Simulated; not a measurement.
## The arsenene monolayer between two gates

How does the arsenene monolayer take up charge from its gate?

Method: plane-wave DFT, PBE-D3(BJ), built-in PAW, in the first sound run; inputs show where later runs differ.

**1. Starting point**

The cell holds 2 atoms: 2 As. Cell: a = 3.610 Å, b = 3.610 Å, c = 33.800 Å, α = 90.0°, β = 90.0°, γ = 120.0°. Vacuum lies along c.

**2. Relaxing the slab**

The starting cell is a guess, so the in-plane lattice and the atoms are relaxed first, with the slab cut off from its images along the normal.

Contents of input.yaml:

```yaml
crystal:
  lattice:
    - [3.61, 0.0, 0.0]
    - [-1.805, 3.1263517077, 0.0]
    - [0.0, 0.0, 33.799999999]
  atoms:
    - { symbol: As, position: [0.6666666667, 0.3333333333, 0.4792899408] }
    - { symbol: As, position: [0.3333333333, 0.6666666667, 0.5207100592] }
  periodic: [true, true, false]
kpoints:
  mp_grid: { grid: [12, 12, 1] }
hamiltonian:
  xc: pbe
  dispersion: d3bj
scf:
  occupations: { method: fermi_dirac, width: 0.05 }
  convergence: { dr2_threshold: 1.0e-09 }
relax:
  f_tol: 0.004
  max_steps: 90
  cell: {}
output:
  write_potential: true
  write_density: true
  volumetric_format: npy
```

Run with:

```
> dft run input.yaml --threads 8 --pin off --max-ram 12288MiB --backend cpu --events-out ev --progress --plain --runs-dir out
```

Numbers of over 12 decimals in the logs are rounded to 6 here.

Output:

```text
Warning: relax.cell: scf.convergence.dr2_threshold = 1e-9 eV is looser than the 1.53893505643e-10 eV advised for a relaxation that steers and ends on the stress (1e-10 eV for each atom of the cell: 2, times the square of relax.cell.stress_2d_tol = 0.05 N/m over 11.4 Å (the atoms' height at the walk's start and 5 Å past either face), 4.386e-2 GPa, over a crystal's default 0.05). What an SCF threshold leaves in a stress goes as its square root, and in the free energy as the threshold itself, and one threshold admits the most on a small cell: [figures from the program's tests cut] Set scf.convergence.dr2_threshold to 1.53893505643e-10 eV or tighter. [rest of the remark cut]
Engine: dft, aarch64-unknown-linux-gnu
Pseudopotentials: kind: paw
Pseudopotential: As, paw, valence charge 15, recommended cutoff 420 eV (normal), As.paw
Functional definition: PBE
  parameter kappa = 0.804
  parameter beta = 0.066725
  exchange = pbe_x(kappa = kappa, mu = beta*pi^2/3)
  correlation = pbe_c(beta = beta)
Crystal: 2 atoms, lattice volume = 381.471 Å³
Basis set: ecut = 420 eV, 7373 PW (Γ), exchange–correlation on 50×50×480 points (8 copies of the dense FFT grid, shifted against one another)
Bands: 19, of which v1, the nominal top of the filled ones, is band 15 counted from 1 (14 counted from 0)
Symmetry: 12 space group operations
Space group: P-3m1 (ITA 164), of the structure as read, at distance tolerance 7.3e-5 Å
k-points: 19 of 144
Non-local potential: As, projectors of the file, l = 0: 2, l = 1: 2, l = 2: 3, l = 3: 1
PAW form: soft (Blöchl's): semilocal exchange-correlation on the pseudo side does not see the compensation charge
PAW one-centre angular grid: As, 590 points (default); XC on 64 Gauss nodes
Initial density: superposition of atomic densities (neutral atoms: chi_scale 0, normalization atom), corrected by the library's trained network
Initial wavefunctions: pseudopotential atomic-orbital guess
Functional: x = pbe(κ = 0.804, μ = 0.219515), c = pbe(β = 0.066725)
SCF iter   1: F=—  HF=-9712.682693 eV  |F-HF|=—  |Δ(HF+E_count)|=         —  Δρ=5.97e-4  dr2=1.70e-3  ethr=1.77e-3  ⟨swp⟩=10.2  Hψ=2347  notcnv=0
preconditioner: auto → Resta (q_TF=auto, 1.786 Å⁻¹)  ε∞=1.4  [insulator: Δε(μ)=1.598 eV  Ē_g=9.371 eV  σ=0.050 eV  W_gap=1.00  n_scr=18 (ndim 8)  ℏωp=6.0 eV  f_vac=0.835  D(μ)=0.00/eV (n_scr^D=0)  ε∞_Penn≈1.4  vacuum switching on, ρ_ref=6.4e-3 e/Å³]
SCF iter   2: F=—  HF=-9712.682251 eV  |F-HF|=—  |Δ(HF+E_count)|=   4.42e-4  Δρ=3.15e-4  dr2=4.25e-4  ethr=5.66e-6  ⟨swp⟩=3.3  Hψ=968  notcnv=0
SCF iter   3: F=—  HF=-9712.682546 eV  |F-HF|=—  |Δ(HF+E_count)|=   2.96e-4  Δρ=8.88e-5  dr2=2.72e-5  ethr=1.42e-6  ⟨swp⟩=2.8  Hψ=760  notcnv=0
SCF iter   4: F=—  HF=-9712.682500 eV  |F-HF|=—  |Δ(HF+E_count)|=   4.63e-5  Δρ=3.67e-5  dr2=3.76e-6  ethr=9.08e-8  ⟨swp⟩=3.0  Hψ=746  notcnv=0
SCF iter   5: F=—  HF=-9712.682518 eV  |F-HF|=—  |Δ(HF+E_count)|=   1.77e-5  Δρ=7.39e-6  dr2=3.77e-7  ethr=1.25e-8  ⟨swp⟩=3.0  Hψ=749  notcnv=0
SCF iter   6: F=—  HF=-9712.682527 eV  |F-HF|=—  |Δ(HF+E_count)|=   9.78e-6  Δρ=2.60e-6  dr2=2.49e-8  ethr=1.26e-9  ⟨swp⟩=3.2  Hψ=554  notcnv=0
SCF iter   7: F=—  HF=-9712.682527 eV  |F-HF|=—  |Δ(HF+E_count)|=   1.73e-8  Δρ=7.75e-7  dr2=3.15e-9  ethr=8.30e-11  ⟨swp⟩=3.0  Hψ=730  notcnv=0
SCF iter   8: F=-9712.682527 eV  HF=-9712.682527 eV  |F-HF|=1.27e-10  |Δ(HF+E_count)|=   1.85e-9  Δρ=7.70e-8  dr2=2.55e-11  ethr=3.33e-12  ⟨swp⟩=10.8  Hψ=2412  notcnv=0
SCF 1 converged in 8 iterations: F = -9712.682527 eV  dr2 = 2.55e-11
  greatest PAW one-centre occupation: 0.999 electrons in one spin orbital (limit 2), on the As atom at site 1 (counted from 0), in its partial waves of l = 2
relax step   1: F+E_penalty+E_count = -9712.68252736 eV  Δ(F+E_penalty+E_count) = +0.000e0 eV  max|allowed force component| = 1.564e-1 eV/Å  Δτ_max = 0.0000 Å  P = -0.783 N/m  Ω = 381.471 Å³  fix = [c, alpha, beta]  reactions: c +0.000 N/m  (8 SCF iters, accepted)
Crystal: 2 atoms, lattice volume = 376.907 Å³
Basis set: ecut = 420 eV, 7247 PW (Γ), exchange–correlation on 50×50×480 points (8 copies of the dense FFT grid, shifted against one another)
Initial density: handed on by an earlier stage of this run
Initial wavefunctions: those handed on with the density
iter 1 solved again at ethr=1.14e-6 eV; its pass at ethr=3.10e-3 eV (dr2=3.42e-4 eV) is discarded
SCF iter   1: F=—  HF=-9712.687674 eV  |F-HF|=—  |Δ(HF+E_count)|=         —  Δρ=2.50e-4  dr2=2.37e-4  ethr=1.14e-6  ⟨swp⟩=3.2  Hψ=2336  notcnv=0
preconditioner: auto → Resta (q_TF=auto, 1.789 Å⁻¹)  ε∞=1.4  [insulator: Δε(μ)=1.614 eV  Ē_g=9.488 eV  σ=0.050 eV  W_gap=1.00  n_scr=18 (ndim 8)  ℏωp=6.0 eV  f_vac=0.832  D(μ)=0.00/eV (n_scr^D=0)  ε∞_Penn≈1.4  vacuum switching on, ρ_ref=6.5e-3 e/Å³]
SCF iter   2: F=—  HF=-9712.687642 eV  |F-HF|=—  |Δ(HF+E_count)|=   3.29e-5  Δρ=1.16e-4  dr2=4.34e-5  ethr=7.91e-7  ⟨swp⟩=2.9  Hψ=697  notcnv=0
SCF iter   3: F=—  HF=-9712.687659 eV  |F-HF|=—  |Δ(HF+E_count)|=   1.73e-5  Δρ=2.10e-5  dr2=1.42e-6  ethr=1.45e-7  ⟨swp⟩=3.0  Hψ=713  notcnv=0
SCF iter   4: F=—  HF=-9712.687668 eV  |F-HF|=—  |Δ(HF+E_count)|=   9.01e-6  Δρ=6.36e-6  dr2=9.27e-8  ethr=4.75e-9  ⟨swp⟩=3.0  Hψ=712  notcnv=0
SCF iter   5: F=—  HF=-9712.687668 eV  |F-HF|=—  |Δ(HF+E_count)|=   1.05e-7  Δρ=1.23e-6  dr2=5.90e-9  ethr=3.09e-10  ⟨swp⟩=3.0  Hψ=515  notcnv=0
SCF iter   6: F=-9712.687668 eV  HF=-9712.687668 eV  |F-HF|=3.84e-10  |Δ(HF+E_count)|=   4.37e-9  Δρ=2.59e-7  dr2=1.25e-10  ethr=3.33e-12  ⟨swp⟩=10.9  Hψ=2444  notcnv=0
SCF 2 converged in 6 iterations: F = -9712.687668 eV  dr2 = 1.25e-10
relax step   2: F+E_penalty+E_count = -9712.68766801 eV  Δ(F+E_penalty+E_count) = -5.141e-3 eV  max|allowed force component| = 5.178e-2 eV/Å  Δτ_max = 0.0053 Å  P = -0.277 N/m  Ω = 376.907 Å³  energy of the carried Pulay correction = +7.294e-5 eV  fix = [c, alpha, beta]  reactions: c -0.000 N/m  (6 SCF iters, accepted)
Crystal: 2 atoms, lattice volume = 371.348 Å³
Basis set: ecut = 420 eV, 7163 PW (Γ), exchange–correlation on 50×50×480 points (8 copies of the dense FFT grid, shifted against one another)
iter 1 solved again at ethr=2.49e-6 eV; its pass at ethr=3.10e-3 eV (dr2=7.48e-4 eV) is discarded
SCF iter   1: F=—  HF=-9712.688740 eV  |F-HF|=—  |Δ(HF+E_count)|=         —  Δρ=3.22e-4  dr2=8.12e-4  ethr=2.49e-6  ⟨swp⟩=2.8  Hψ=2355  notcnv=0
preconditioner: auto → Resta (q_TF=auto, 1.794 Å⁻¹)  ε∞=1.4  [insulator: Δε(μ)=1.504 eV  Ē_g=9.520 eV  σ=0.050 eV  W_gap=1.00  n_scr=18 (ndim 8)  ℏωp=6.1 eV  f_vac=0.831  D(μ)=0.00/eV (n_scr^D=0)  ε∞_Penn≈1.4  vacuum switching on, ρ_ref=6.6e-3 e/Å³]
SCF iter   2: F=—  HF=-9712.688458 eV  |F-HF|=—  |Δ(HF+E_count)|=   2.82e-4  Δρ=1.32e-4  dr2=3.65e-5  ethr=2.49e-6  ⟨swp⟩=2.4  Hψ=463  notcnv=0
SCF iter   3: F=—  HF=-9712.688468 eV  |F-HF|=—  |Δ(HF+E_count)|=   9.82e-6  Δρ=5.26e-5  dr2=4.39e-6  ethr=1.22e-7  ⟨swp⟩=3.3  Hψ=733  notcnv=0
SCF iter   4: F=—  HF=-9712.688470 eV  |F-HF|=—  |Δ(HF+E_count)|=   2.51e-6  Δρ=5.49e-6  dr2=1.01e-7  ethr=1.46e-8  ⟨swp⟩=2.9  Hψ=710  notcnv=0
SCF iter   5: F=—  HF=-9712.688480 eV  |F-HF|=—  |Δ(HF+E_count)|=   9.86e-6  Δρ=1.51e-6  dr2=7.64e-9  ethr=3.37e-10  ⟨swp⟩=3.0  Hψ=763  notcnv=0
SCF iter   6: F=-9712.688480 eV  HF=-9712.688480 eV  |F-HF|=2.76e-10  |Δ(HF+E_count)|=   4.39e-9  Δρ=2.59e-7  dr2=4.25e-10  ethr=3.33e-12  ⟨swp⟩=11.1  Hψ=2454  notcnv=0
SCF 3 converged in 6 iterations: F = -9712.688480 eV  dr2 = 4.25e-10
relax step   3: F+E_penalty+E_count = -9712.68848001 eV  Δ(F+E_penalty+E_count) = -8.120e-4 eV  max|allowed force component| = 7.125e-2 eV/Å  Δτ_max = 0.0084 Å  P = +0.111 N/m  Ω = 371.348 Å³  energy of the carried Pulay correction = +1.630e-4 eV  fix = [c, alpha, beta]  reactions: c +0.000 N/m  (6 SCF iters, accepted)
[...]
relax step   4: F+E_penalty+E_count = -9712.68891740 eV  Δ(F+E_penalty+E_count) = -4.374e-4 eV  max|allowed force component| = 1.756e-3 eV/Å  Δτ_max = 0.0040 Å  P = -0.000 N/m  Ω = 373.203 Å³  energy of the carried Pulay correction = +1.328e-4 eV  fix = [c, alpha, beta]  reactions: c -0.000 N/m  (6 SCF iters, accepted)
Basis set: ecut = 420 eV, 7199 PW (Γ), exchange–correlation on 48×48×480 points (8 copies of the dense FFT grid, shifted against one another)
Initial wavefunctions: pseudopotential atomic-orbital guess (no wavefunctions were taken with the density)
iter 1 solved again at ethr=2.03e-7 eV; its pass at ethr=3.10e-3 eV (dr2=6.08e-5 eV) is discarded
SCF iter   1: F=—  HF=-9712.688807 eV  |F-HF|=—  |Δ(HF+E_count)|=         —  Δρ=5.08e-6  dr2=2.95e-8  ethr=2.03e-7  ⟨swp⟩=5.6  Hψ=3795  notcnv=0
eigensolver tolerance schedule: the retry pair's looser diagonalisation over-reported the residual by 2062.03 of it (diagonalisation noise at 0.16 of the residual, at the tolerance the schedule requests for it); recorded, not acted on — ethr = c·dr2/N_el stays at c = 1.0e-1
preconditioner: auto → Resta (q_TF=auto, 1.792 Å⁻¹)  ε∞=1.4  [insulator: Δε(μ)=1.546 eV  Ē_g=9.509 eV  σ=0.050 eV  W_gap=1.00  n_scr=18 (ndim 8)  ℏωp=6.1 eV  f_vac=0.832  D(μ)=0.00/eV (n_scr^D=0)  ε∞_Penn≈1.4  vacuum switching on, ρ_ref=6.6e-3 e/Å³]
SCF iter   2: F=—  HF=-9712.688790 eV  |F-HF|=—  |Δ(HF+E_count)|=   1.72e-5  Δρ=3.03e-6  dr2=1.31e-8  ethr=9.82e-11  ⟨swp⟩=4.2  Hψ=978  notcnv=0
SCF iter   3: F=—  HF=-9712.688790 eV  |F-HF|=—  |Δ(HF+E_count)|=   7.08e-9  Δρ=1.04e-6  dr2=1.18e-9  ethr=4.38e-11  ⟨swp⟩=2.0  Hψ=455  notcnv=0
SCF iter   4: F=-9712.688790 eV  HF=-9712.688790 eV  |F-HF|=1.82e-11  |Δ(HF+E_count)|=   1.08e-9  Δρ=1.11e-7  dr2=1.90e-11  ethr=3.33e-12  ⟨swp⟩=14.7  Hψ=2709  notcnv=0
SCF 5 converged in 4 iterations: F = -9712.688790 eV  dr2 = 1.90e-11
relax step   5: F+E_penalty+E_count = -9712.68878959 eV  Δ(F+E_penalty+E_count) = +1.278e-4 eV  max|allowed force component| = 1.772e-3 eV/Å  Δτ_max = 0.0000 Å  P = -0.001 N/m  Ω = 373.203 Å³  fix = [c, alpha, beta]  reactions: c -0.000 N/m  stress off target by 8.78e-4 N/m on what of the cell is left free  SCF on the basis re-selected at this cell (its energy is not comparable with the rows above)  (4 SCF iters)
basis re-selected at this cell: Δ(F+E_penalty+E_count) = +1.278e-4 eV, ΔP = -0.001 N/m vs the last step (what re-selecting the basis moved, of the pressure what is left beyond the Pulay correction that the steps carried, after the strain that the cell walked since its last selection, with what the two solves' SCF thresholds leave and, on support functions, any second-order correction that the steps lacked; it is no measure of the basis error at this ecutwfc). The dense FFT grid was sized anew with the basis: this SCF ran on 24×24×240 points, the steps before it on 25×25×240, so part of this shift can come from that change (see relax.cell in the input reference). [rest of the remark cut]
SCF converged after 4 iterations
Free energy (F): -9712.688790 eV
Harris-Foulkes:  -9712.688790 eV  (|F-HF|=1.82e-11)
Internal energy: -9712.688790 eV  (E = F + TS)
E sigma→0 (E₀):  -9712.688790 eV
Entropy (-TS):   -0.000000 eV (-0.000 meV/atom)
Fermi energy:    -4.514720 eV
--- Per-component energies (eV) ---
  E_band       = -914.139537
  E_kinetic    = 204.361791
  E_local      = -58643.079319  (includes V_loc(G=0)·N_el)
  E_nonlocal   = -1341.444311
  E_hartree    = 29278.718436
  E_xc         = -157.818977
  E_vxc        = -157.443381  (∫ρ·V_xc dr)
  E_paw        = -3669.156186  (= ΣΔE_a)
  E_vpaw       = 466.028815  (= ΣTr[D̂ρ^β])
  E_aug_tail   = 0.000014  (compensation charges beyond the density's cutoff)
  E_ewald      = 24616.153407
  E_disp       = -0.423645  (pairwise vdW)
  E_smearing   = -0.000000  (= −TS)
  E_closure    = -0.000000  (closes the sum)
  Σ components = -9712.688790   (vs F -9712.688790, Δ=0.00e0)
--- Forces (eV/Å), atoms counted from 1 ---
  atom   1  As     0.00000000     0.00000000    -0.00177243
  atom   2  As     0.00000000    -0.00000000     0.00177243
  max |Σ_I F_I| component: 5.78e-19 eV/Å
--- 2D stress c σ (N/m, compression-positive) ---
       -0.000878      -0.000000      -0.000000
       -0.000000      -0.000878      -0.000000
       -0.000000      -0.000000      -0.000000
  P = ½ c Tr σ = -0.0009 N/m
--- Band table (eV; the first three rows and the last of 19) ---
  k-point 0: bands = [... 11 lower, -12.5774, -5.9791, -5.2595, -5.2595, -3.2098, -1.7497, -1.7497, -0.5227]
  k-point 1: bands = [... 11 lower, -12.5581, -6.1718, -5.9307, -5.4740, -2.6147, -1.8495, -1.5343, -0.3813]
  k-point 2: bands = [... 11 lower, -12.5468, -7.5402, -5.9475, -5.8226, -3.0112, -1.1410, -1.1174, -0.0343]
  k-point 18: bands = [... 11 lower, -15.2955, -9.7746, -7.3712, -7.3712, -3.3913, -0.7383, -0.7383, 2.7801]
  the weakly bound empty levels are not read free of the cell's end (no_gap_told)
--- Relaxed structure (4 steps of the walk, 4 accepted, 1 SCFs on fresh bases) ---
  F+E_penalty+E_count = -9712.68878959 eV   max|allowed force component| = 1.772e-3 eV/Å   (the final SCF, on the basis selected at the relaxed cell)
  cell:  # Å, volume = 373.2033 Å³
    - [3.570665, 0.0, 0]
    - [-1.785332, 3.092286, 0]
    - [0, 0, 33.799999999]
  atoms:
    - { symbol: As, position: [0.666667, 0.333333, 0.479319] }
    - { symbol: As, position: [0.333333, 0.666667, 0.520681] }
```

It took 12 s on 8 threads of Arm Neoverse N1, shared host; peak memory 0.85 GiB.

The steps of the relaxation:

```tsv
step	energy less that of the first step (eV)	largest force component (eV/Å)	volume (Å³)
1	0.0000	0.1564	381.47
2	-0.0051	0.0518	376.91
3	-0.0060	0.0713	371.35
4	-0.0064	0.0018	373.20
5*	-0.0063	0.0018	373.20
```

Relaxation steps marked * repeat the geometry before them on a plane-wave basis chosen anew for their cell, so energy and pressure can jump there.

Forces are held to the 12 operations that the run works with; a distortion that breaks them can't arise in this run.

```tsv
cell as run	before	after	change
a (Å)	3.610	3.571	-1.1 %
b (Å)	3.610	3.571	-1.1 %
```

The relaxed structure:

```
As
1.0
     3.57066    0.00000    0.00000
    -1.78533    3.09229    0.00000
     0.00000    0.00000   33.80000
As
2
Cartesian
  1.7853 1.0308 16.2010
  0.0000 2.0615 17.5990
```

The lattice constant a goes from 3.610 to 3.571 Å.

(Continued in part 2 of 4.)

[Logs are printed without paths, hosts, clocks, repeated set-up lines and the standing remarks that a program may print on its own settings, such as how far it seeks lower states.]

[Hosts, paths, dates, database ids (printed as entryN), source tags and the programs' standing remarks are cut or masked in the printed files.]

[Maps of the electrostatic potential energy from the program leave out the sawtooth potential of an applied field or a dipole correction, so their vacuum need not be flat; planar profiles and work functions include it.]
